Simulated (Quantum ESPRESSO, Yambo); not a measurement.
Two runs on GaN (honeycomb monolayer).

The cell holds 2 atoms: 1 Ga and 1 N. Its edges and angles: a = 3.213 Å, b = 3.213 Å, c = 14.000 Å, α = 90.0°, β = 90.0°, γ = 120.0°. Vacuum lies along c.

```
Ga N
1.0
     3.21289    0.00000    0.00000
    -1.60645    2.78245    0.00000
     0.00000    0.00000   14.00000
Ga N
1 1
Direct
  0.33333 0.66667 0.50004
  0.66667 0.33333 0.49996
```

The structure was relaxed with PBE. The runs that relaxed it are not among those shown.

The first (Yambo, G0W0 on PBE, norm-conserving files, 6×6×1 mesh, 67 bands, screening to 129.3 eV, Godby-Needs plasmon pole) moved the gap on the mesh from 2.17 eV to 3.93 eV.

Question: What gap does the second give (Yambo, evGW0 on PBE, norm-conserving files, 6×6×1 mesh, 67 bands, screening to 129.3 eV, Godby-Needs plasmon pole, carried to self-consistency)?

4.19 eV, that is +0.26 eV from the first. Updating the levels in G widens the gap a little.

The norm-conserving file of at least one element keeps a d shell over frozen s and p shells of the same row. Exchange with those shells is missing from the self-energy, an error of 0.3 to 0.9 eV in cases checked, whose sign depends on which edge lies on those atoms.

The many-body steps are scalar-relativistic: spin-orbit coupling is not in them.

Wall times in the study that this comes from, which may hold more runs than are used here (PBE, GaN, 2 atoms, cutoff 72 Ry), all on 4 MPI ranks of Arm Neoverse V2, shared host:

| program | run | k-mesh | bands | wall time |
| --- | --- | --- | --- | --- |
| Quantum ESPRESSO's pw.x | SCF | 12×12×1 | – | 11 s |
| Quantum ESPRESSO's pw.x | states at fixed density | 6×6×1 | 67 | 7.7 s |

Each time is that of one step. Some steps read the files of earlier runs, which need not all be listed here.

[Paths, hosts, dates, memory and timing lines, banners, echoed tables and standing remarks are left out of the program output.]

[Logs are printed without paths, hosts, clocks, repeated set-up lines and the standing remarks that a program may print on its own settings, such as how far it seeks lower states.]

[Runs of the session that timed out or met a known fault of the program may be left out.]

[Hosts, paths, dates, database ids (printed as entryN), source tags and the programs' standing remarks are cut or masked in the printed files.]

[This study's Quantum ESPRESSO runs used version 7.5.]
